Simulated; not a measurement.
# λ, α²F and ρ(T) of Zn-Ag-Ag-Zn stack of (111) layers

The plan: relax Zn-Ag-Ag-Zn stack of (111) layers, check its phonons, and, if the lattice is stable, compute its Eliashberg function and ρ(T).

Program: an electronic-structure code. Level of theory: DFT PBEsol, scalar-relativistic, plane waves, PAW; PAW set soft_1. Results are calculated unless marked as measured.

Most raw output is cut from this account.

### Step 1. The structure

The cell holds 4 atoms: 2 Zn and 2 Ag. Its edges and angles: a = 2.892 Å, b = 2.892 Å, c = 18.084 Å, α = 90.0°, β = 90.0°, γ = 120.0°. Vacuum lies along c.

### Step 2. Relaxing cell and atoms

The structure is brought to rest under this functional.

The input, input.yaml:

```yaml
crystal:
  lattice:
    - [2.89207, 0.0, 0.0]
    - [-1.44603, 2.5046, 0.0]
    - [0.0, 0.0, 18.08409]
  atoms:
    - { symbol: Zn, position: [0.0, 0.0, 0.30413478] }
    - { symbol: Ag, position: [0.33333333, 0.66666667, 0.43471159] }
    - { symbol: Ag, position: [0.66666667, 0.33333333, 0.56528841] }
    - { symbol: Zn, position: [0.0, 0.0, 0.69586522] }
  periodic: [true, true, false]
kpoints:
  mp_grid: { grid: [12, 12, 1] }
hamiltonian:
  xc: pbesol
  pseudopotentials: { kind: paw, paw: { folder: soft_1 }, xc_functional: pbe }
scf:
  occupations: { method: gaussian, width: 0.1 }
output:
  forces: true
  stress: true
  eigenvalues: true
relax:
  adjacent_minimum: "off"
  f_tol: 0.005
  max_steps: 80
  cell: { stress_2d_tol: 0.02 }
```

The run is started by

```sh
> dft run input.yaml --threads 4 --pin off --max-ram 12288MiB --backend cpu --events-out ev --progress --plain --runs-dir out
```

Wall time 36 s (4 threads of Arm Neoverse V1, shared host); peak memory 0.69 GiB.

Step by step:

```csv
step,energy less that of the first step (eV),largest force component (eV/Å),volume (Å³)
1,0.0000,0.3432,275.02
2,-0.1983,0.2217,251.86
3,-0.2287,0.0879,252.61
4,-0.2474,0.0870,247.80
5,-0.2513,0.0146,244.22
6,-0.2515,0.0150,245.10
7,-0.2515,0.0006,245.14
8*,-0.2471,0.0004,245.14
```

Relaxation steps marked * repeat the geometry before them on a plane-wave basis chosen anew for their cell, so energy and pressure can jump there.

The run keeps the 12 symmetry operations that it works with, so distortions that break them were not tested.

```csv
cell as run,before,after,change
a (Å),2.892,2.730,-5.6 %
b (Å),2.892,2.730,-5.6 %
```

The atoms that moved most (Å, along periodic axes as changes of fractional coordinates times the final cell, across vacuum about the mean position):

```csv
atom,dx,dy,dz,length
Zn4,0.000,0.000,0.066,0.066
Zn1,0.000,0.000,-0.066,0.066
Ag2,0.000,0.000,-0.060,0.060
Ag3,0.000,0.000,0.060,0.060
```

The relaxed structure:

```xyz
4
Lattice="2.7305 0.0000 0.0000 -1.3652 2.3646 0.0000 0.0000 0.0000 37.9682" Properties=species:S:1:pos:R:3
Zn    0.0000    0.0000    5.4336
Ag    0.0000    1.5764    7.8014
Ag    1.3652    0.7882   10.2827
Zn    0.0000    0.0000   12.6505
```

Numbers from this step:

| Property | Result |
| --- | --- |
| metallic on mesh | yes |
| gap on the k-mesh | 0 eV |

The relaxation ends with a largest force component of 4.2e-4 eV/Å.

### Step 3. Relaxing tightly for phonons

Phonons are second derivatives about the minimum, so the remaining forces must be small: the thresholds are tightened.

input.yaml, the sections that differ from step 2:

```yaml
crystal:
  lattice:
    - [2.7304530573, -2.7254e-06, 0.0]
    - [-1.3652241683, 2.3646430741, 0.0]
    - [0.0, 0.0, 37.9681770654]
  atoms:
    - { symbol: Zn, position: [0.0, 0.0, 0.1431081442] }
    - { symbol: Ag, position: [0.3333333333, 0.6666666667, 0.2054725597] }
    - { symbol: Ag, position: [0.6666666667, 0.3333333333, 0.2708234176] }
    - { symbol: Zn, position: [0.0, 0.0, 0.333187833] }
  periodic: [true, true, false]
scf:
  occupations: { method: methfessel_paxton, width: 0.2 }
relax:
  adjacent_minimum: "off"
  f_tol: 0.001
  max_steps: 60
  cell: { stress_2d_tol: 0.002 }
# kpoints, hamiltonian, output: as in step 2
```

It took 22 s on 4 threads; peak memory 0.7 GiB; 84 s of CPU time.

Little changed from the start: no atom moved by 0.005 Å and no cell edge by 0.1 %.

### Step 4. Lattice stability: q 2×2×1, k 6×6×1

Before any scattering is computed, the phonons show whether the structure is a minimum.

The input, input.yaml:

```yaml
crystal:
  lattice:
    - [2.7291658354, -2.7242e-06, 0.0]
    - [-1.3645805585, 2.3635283067, 0.0]
    - [0.0, 0.0, 37.9681770654]
  atoms:
    - { symbol: Zn, position: [0.0, 0.0, 0.1430079887] }
    - { symbol: Ag, position: [0.3333333333, 0.6666666667, 0.2054453083] }
    - { symbol: Ag, position: [0.6666666667, 0.3333333333, 0.2708506689] }
    - { symbol: Zn, position: [0.0, 0.0, 0.3332879885] }
  periodic: [true, true, false]
kpoints:
  mp_grid: { grid: [6, 6, 1] }
hamiltonian:
  xc: pbesol
  pseudopotentials: { kind: paw, paw: { folder: soft_1 }, xc_functional: pbe }
scf:
  occupations: { method: methfessel_paxton, width: 0.2 }
output:
  eigenvalues: true
phonons:
  method: dfpt
  qmesh: [2, 2, 1]
  temperatures: { t_max: 1000, t_step: 50 }
  qpath:
    path:
      - [0.0, 0.0, 0.0]
      - [0.5, 0.0, 0.0]
      - [0.33333333, 0.33333333, 0.0]
      - [0.0, 0.0, 0.0]
    npoints: 10
```

It took 1.8 min on 4 threads; peak memory 1.1 GiB.

Numbers from this step:

```
share of imaginary modes in the plain interpolation between solved wavevectors : 0.0624
highest frequency, solved or plainly interpolated                              : 225.1 cm⁻¹
```

Solved on the 2×2×1 mesh alone; all other wavevectors are interpolated. The phonon branches at the labelled points (cm⁻¹):

```csv
point,branch 1,branch 2,branch 3,branch 4,branch 9,branch 10,branch 11,branch 12
Γ,0,0,0,28,50,72,115,144
halfway,-27,69,69,74,119,132,159,163
M,13,72,93,93,150,163,222,225
halfway,12,59,101,102,155,157,213,217
K,35,35,101,102,187,192,192,195
halfway,-28,71,84,84,123,134,172,173
Γ,0,0,0,28,50,72,115,144
```

Lowest modes at the softest wavevector of the mesh. The modes at q = (0.500, 0.000, 0.000) (shares of kinetic energy by element, %):

```csv
mode,frequency (cm⁻¹),Zn %,Ag %
1,12.9,12,88
2,71.9,11,89
3,92.7,98,2
4,93.2,96,4
5,100.8,99,1
6,102.4,95,5
```

Displacements in mode 1 (12.9 cm⁻¹), the largest set to 1, in the home cell:
```
Zn1 -0.38 -0.22 -0.15
Ag2 -0.05 -0.03 -1.00
Ag3 -0.05 -0.03 -1.00
Zn4  0.38  0.22  0.15
```

Displacements in mode 5 (100.8 cm⁻¹), the largest set to 1, in the home cell:
```
Zn1  0.06  0.04 -1.00
Ag2 -0.04 -0.02  0.07
Ag3 -0.04 -0.02  0.07
Zn4 -0.06 -0.04  1.00
```

Among the solved wavevectors the lowest mode, translations apart, is 12.9 cm⁻¹, so these are real on this k mesh.

### Step 5. Lattice stability: q 3×3×1, k 9×9×1

The interpolated branches dip below zero between the solved wavevectors, so the phonons are repeated with another q and k mesh.

Edit input.yaml of step 4 so:

```diff
@@ -12,3 +12,3 @@
 kpoints:
-  mp_grid: { grid: [6, 6, 1] }
+  mp_grid: { grid: [9, 9, 1] }
 hamiltonian:
@@ -22,3 +22,3 @@
   method: dfpt
-  qmesh: [2, 2, 1]
+  qmesh: [3, 3, 1]
   temperatures: { t_max: 1000, t_step: 50 }
```

Wall time 7.2 min (4 threads); peak memory 2 GiB.

This step gave:

| Quantity | Value |
| --- | --- |
| zero point energy | 0.07885 eV/cell |
| share of imaginary modes in the plain interpolation between solved wavevectors | 0 |
| highest frequency, solved or plainly interpolated | 224.2 cm⁻¹ |

Solved on the 3×3×1 mesh alone; all other wavevectors are interpolated. Phonon branches along the path, in cm⁻¹:

```csv
point,branch 1,branch 2,branch 3,branch 4,branch 9,branch 10,branch 11,branch 12
Γ,0,0,0,26,55,61,111,141
halfway,33,65,67,68,118,128,161,163
M,44,69,84,86,140,140,221,224
halfway,36,62,86,89,139,145,211,214
K,42,42,90,96,181,185,185,189
halfway,33,70,71,77,122,128,172,173
Γ,0,0,0,26,55,61,111,141
```

Among the solved wavevectors the lowest mode, translations apart, is 26.2 cm⁻¹, so these are real on this k mesh.

### Step 6. Electron–phonon run: q 3×3×1, k 9×9×1, scattering 18×18×1

Phonons, couplings and the Boltzmann equation in one run.

Edit input.yaml of step 5 so:

```diff
@@ -31 +31,5 @@
     npoints: 10
+  electrical_resistivity:
+    mesh: [18, 18, 1]
+    temperatures: [20.0, 50.0, 77.0, 100.0, 150.0, 200.0, 300.0, 400.0, 600.0, 800.0]
+  superconductivity: { mesh: [18, 18, 1] }
```

Elapsed: 9.5 min, on 4 threads; peak memory 3 GiB.

This step gave:

```
cell height                          : 37.97 Å
sheet resistance 300K                : 60.31 Ω/square, mean in the plane
resistivity at 300 K                 : 22.9 μΩ cm, mean of the axes, of the whole cell with its vacuum
coupling constant λ                  : 0.5137
density of states at the Fermi level : 0.6072 states/eV a spin and cell
log mean phonon energy ħω_log        : 7.381 meV
transport coupling constant λ_tr     : 0.3845, 0.3845, 0 (xx, yy, zz)
Drude plasma energy                  : 4.583, 4.583, 0 eV (xx, yy, zz), of the whole cell with its vacuum
second-moment phonon energy ħω₂      : 10.46 meV
```

The Eliashberg function α²F has structure finer than the step of the table below, so its rows give means over 1 meV, whole bins alone (the curve runs from 0.109 to 27.9 meV). Peaks (meV: height): α²F 5.6: 0.269, 9.7: 0.403, 10.8: 0.642, 12.2: 0.246, 17.6: 0.246; α²F tr 5.6: 0.322, 9.7: 0.275, 10.8: 0.467, 12.2: 0.191, 17.6: 0.236.

The Eliashberg function α²F by phonon energy; means over each step:

```csv
phonon energy (meV),α²F,α²F tr
1,0.0121,0.00204
2,0.0253,0.00522
3,0.0331,0.0103
4,0.0428,0.0196
5,0.0562,0.0507
6,0.165,0.187
7,0.0684,0.0638
8,0.0783,0.0638
9,0.198,0.132
10,0.289,0.202
11,0.412,0.300
12,0.173,0.137
13,0.0786,0.0830
14,0.0671,0.0730
15,0.0582,0.0678
16,0.0684,0.0691
17,0.132,0.131
18,0.192,0.181
19,0.109,0.0946
20,0.0132,0.0104
21,0.0106,0.00823
22,0.00878,0.00700
23,0.00619,0.00540
24,0.00862,0.00747
25,0.0214,0.0175
26,0.0187,0.0173
27,0.0131,0.0133
```

Of the whole cell with its vacuum, so only the sheet resistance is a property of the layer; the means are those of the plane. Resistivity, by row:

```csv
T (K),ρ_xx (μΩ cm),ρ_yy,ρ_zz,"ρ by Ziman's lowest order, mean","ρ by relaxation times, mean",within 2 % of the coarser mesh
20,0.2276,0.2276,-,0.3068,0.399,no
50,2.179,2.179,-,2.373,2.984,no
77,4.414,4.414,-,4.638,5.882,no
100,6.334,6.334,-,6.612,8.35,no
150,10.49,10.49,-,10.97,13.66,no
200,14.65,14.65,-,15.34,18.95,no
300,22.9,22.9,-,23.94,29.41,no
400,31.1,31.1,-,32.46,39.77,no
600,47.6,47.6,-,49.48,60.45,no
800,63.92,63.92,-,66.42,80.74,no
```

The run reports squared frequencies that differ by up to 50 % between the solve mesh and the fine mesh. Some states were left unconverged by the eigensolver. By its own test the run is not converged in the mesh. λ = 0.514 and 60.3 Ω per square at 300 K. The run's own test puts 32 % between its two finest meshes on the component of the resistivity at 300 K that moves most, so it is not converged. By the run's own test λ moves by 32 % between its two finest scattering meshes.

### Step 7. Electron–phonon run: scattering mesh 24×24×1

The next rung changes the scattering mesh, which samples the Fermi surface.

Edit input.yaml of step 6 so:

```diff
@@ -32,4 +32,4 @@
   electrical_resistivity:
-    mesh: [18, 18, 1]
+    mesh: [24, 24, 1]
     temperatures: [20.0, 50.0, 77.0, 100.0, 150.0, 200.0, 300.0, 400.0, 600.0, 800.0]
-  superconductivity: { mesh: [18, 18, 1] }
+  superconductivity: { mesh: [24, 24, 1] }
```

Elapsed: 9.7 min, on 4 threads; peak memory 3 GiB; 37 min of CPU time.

This step gave:

```
sheet resistance 300K                : 59.07 Ω/square, mean in the plane
resistivity at 300 K                 : 22.43 μΩ cm, mean of the axes, of the whole cell with its vacuum
coupling constant λ                  : 0.5079
density of states at the Fermi level : 0.6146 states/eV a spin and cell
log mean phonon energy ħω_log        : 7.845 meV
transport coupling constant λ_tr     : 0.401, 0.401, 0 (xx, yy, zz)
Drude plasma energy                  : 4.626, 4.626, 0 eV (xx, yy, zz), of the whole cell with its vacuum
second-moment phonon energy ħω₂      : 10.69 meV
```

The run reports squared frequencies that differ by up to 50 % between the solve mesh and the fine mesh. Some states were left unconverged by the eigensolver. By its own test the run is not converged in the mesh. λ = 0.508 and 59.1 Ω per square at 300 K, against 0.514 and 60.3 in the run with q 3×3×1, k 9×9×1, scattering 18×18×1 (-1.1 % and -2.1 %). The run's own test puts 11 % between its two finest meshes on the component of the resistivity at 300 K that moves most, more than that change. By the run's own test λ moves by 13 % between its two finest scattering meshes.

### Step 8. Coupling and resistivity: q 3×3×1, k 12×12×1, scattering 24×24×1

The next rung changes the k mesh of the density and its response.

Edit input.yaml of step 7 so:

```diff
@@ -12,3 +12,3 @@
 kpoints:
-  mp_grid: { grid: [9, 9, 1] }
+  mp_grid: { grid: [12, 12, 1] }
 hamiltonian:
```

The mesh is denser.

The job ended after 15 min (4 threads; peak memory 3 GiB).

Numbers from this step:

```yaml
zero_point_energy: 0.08016 eV/cell
highest_frequency_solved_or_plainly_interpolated: 225.6 cm⁻¹
sheet_resistance_300k: 64.8 Ω/square, mean in the plane
resistivity_at_300_k: 24.6 μΩ cm, mean of the axes, of the whole cell with its vacuum
coupling_constant_lambda: 0.5594
density_of_states_at_the_fermi_level: 0.6121 states/eV a spin and cell
log_mean_phonon_energy_omega_log: 8.592 meV
transport_coupling_constant_lambda_tr: 0.4383, 0.4383, 0 (xx, yy, zz)
drude_plasma_energy: 4.614, 4.614, 0 eV (xx, yy, zz), of the whole cell with its vacuum
second_moment_phonon_energy_omega: 10.44 meV
```

The self-energy step met imaginary modes, so this run fell back to plain Fourier phonons and is not comparable with runs that kept it. Some states were left unconverged by the eigensolver. By its own test the run is not converged in the mesh. λ = 0.559 and 64.8 Ω per square at 300 K, against 0.514 and 60.3 in the run with q 3×3×1, k 9×9×1, scattering 18×18×1 (+8.9 % and +7.4 %). The run's own test puts 10 % between its two finest meshes on the component of the resistivity at 300 K that moves most, more than that change. By the run's own test λ moves by 14 % between its two finest scattering meshes.

### Step 9. All levels side by side

Times are for 4 threads of Arm Neoverse V1, shared host. The runs compared:

```csv
no.,run,"sheet resistance 300K (Ω/square, mean in the plane)",coupling constant λ,log mean phonon energy ħω_log (meV),time,memory (GiB)
1,"q 3×3×1, k 9×9×1, scattering 18×18×1",60.31,0.5137,7.381,9.5 min,3.0
2,"q 3×3×1, k 9×9×1, scattering 24×24×1",59.07,0.5079,7.845,9.7 min,3.0
3,"q 3×3×1, k 12×12×1, scattering 24×24×1",64.8,0.5594,8.592,15 min,3.0
```

The runs together, line α²F. The Eliashberg function α²F, α²F by phonon energy; read off at these points:

```csv
phonon energy (meV),"q 3×3×1, k 9×9×1, scattering 18×18×1","q 3×3×1, k 9×9×1, scattering 24×24×1","q 3×3×1, k 12×12×1, scattering 24×24×1"
0.50,0.00426,0.00234,2.6e-4
1.00,0.0121,0.00936,0.00159
1.50,0.0196,0.0173,0.00527
2.00,0.0255,0.0227,0.0113
2.50,0.0306,0.0263,0.0196
3.00,0.0326,0.0313,0.0284
3.50,0.0396,0.0367,0.0385
4.00,0.0432,0.0370,0.0396
4.50,0.0422,0.0345,0.0343
5.00,0.0382,0.0351,0.0345
5.50,0.183,0.190,0.239
5.58,0.265,0.277,0.333
5.80,0.218,0.229,0.436
6.00,0.177,0.168,0.160
6.50,0.0901,0.0924,0.0312
7.00,0.0651,0.0711,0.0572
7.50,0.0525,0.0533,0.0839
8.00,0.0750,0.0699,0.128
8.50,0.120,0.119,0.231
9.00,0.199,0.194,0.447
9.50,0.306,0.305,0.379
9.74,0.401,0.414,0.748
10.00,0.194,0.189,0.636
10.50,0.406,0.376,0.363
10.84,0.642,0.607,0.248
11.00,0.531,0.582,0.276
11.50,0.0822,0.0776,0.160
12.00,0.237,0.213,0.114
12.15,0.246,0.231,0.116
12.50,0.116,0.119,0.0700
13.00,0.0676,0.0913,0.0475
13.50,0.0643,0.0793,0.0495
14.00,0.0687,0.0896,0.0671
14.50,0.0668,0.0779,0.0854
15.00,0.0587,0.0608,0.0996
15.50,0.0500,0.0539,0.158
16.00,0.0529,0.0705,0.183
16.50,0.0893,0.103,0.255
17.00,0.129,0.132,0.210
17.50,0.206,0.193,0.167
17.63,0.245,0.232,0.162
18.00,0.181,0.220,0.0527
18.50,0.185,0.200,0.0148
19.00,0.133,0.106,0.0130
19.50,0.0171,0.0148,0.0117
20.00,0.0127,0.0117,0.0110
20.50,0.0111,0.0113,0.0109
21.00,0.0107,0.0107,0.0108
21.50,0.00993,0.00966,0.0102
22.00,0.00892,0.00882,0.00969
22.50,0.00733,0.00741,0.00827
23.00,0.00604,0.00604,0.00673
23.50,0.00582,0.00614,0.00635
24.00,0.00834,0.00776,0.00756
24.50,0.0126,0.0128,0.0122
25.00,0.0246,0.0237,0.0216
25.50,0.0254,0.0260,0.0281
26.00,0.0178,0.0172,0.0184
26.50,0.0154,0.0153,0.0163
27.00,0.0132,0.0133,0.0140
27.50,0.00889,0.00994,0.0105
```

### Step 10. Results

- run: PBEsol, q 3×3×1, k 12×12×1, scattering 24×24×1
- coupling constant λ: 0.559
- log mean phonon energy ħω_log: 8.59 meV
- states at the Fermi level: 0.612 states/eV/spin/cell
- sheet resistance at 300 K: 64.8 Ω per square
- change between its two finest scattering meshes: λ 14 %, resistivity at 300 K 10 %
- time of that run: 15 min

In words: On the last rung that gave a resistivity at the base settings (q 3×3×1, k 12×12×1, scattering 24×24×1), Zn-Ag-Ag-Zn stack of (111) layers has λ = 0.56 and a phonon-limited sheet resistance of 64.8 Ω per square at 300 K. Across the runs of step 9 the sheet resistance 300K runs from 59.1 Ω/square, mean in the plane (q 3×3×1, k 9×9×1, scattering 24×24×1) to 64.8 Ω/square, mean in the plane (q 3×3×1, k 12×12×1, scattering 24×24×1), while the wall time spans a factor of 1.6. The coupling is moderate (λ = 0.56), so phonons raise the electrons' mass at the Fermi surface by about 56 %, if this value holds on finer meshes. By the run's own test λ moves by 14 % between the two scattering meshes. Values of ρ(T) under 50 K rest on the softest modes, mostly interpolated ones, and are the least sure of the table. The high-temperature form ρ = 2π k_B T λ_tr/(ħ ε₀ ω_p²) gives 24.9 μΩ cm along x at 300 K, against 24.6 from the Boltzmann equation. By their share in the modes' patterns, Zn atoms take 62 % of λ. The three lowest branches give 48 % of λ. By the run's own test, which takes the component that moves most, the resistivity at 300 K moves by 10 % between its two finest scattering meshes, so it is not converged. In the run quoted no mode is imaginary at the wavevectors of the 3×3×1 mesh; wavevectors off that mesh are interpolated. Only scattering by harmonic phonons counts; impurities, grain boundaries and thermal expansion are left out. The resistivity belongs to the whole cell, vacuum included; the sheet resistance is the quantity that does not depend on the vacuum. The PAW files were made for PBE; under other functionals the run regenerates their frozen core. The c of the given cell is the typed one; the program laid its own vacuum and ran the layer in a cell 38.0 Å high. The structure was built by hand as an ordered model, and its stability against other phases was not tested.

[Logs are printed without paths, hosts, clocks, repeated set-up lines and the standing remarks that a program may print on its own settings, such as how far it seeks lower states.]

[Hosts, paths, dates, database ids (printed as entryN), source tags and the programs' standing remarks are cut or masked in the printed files.]
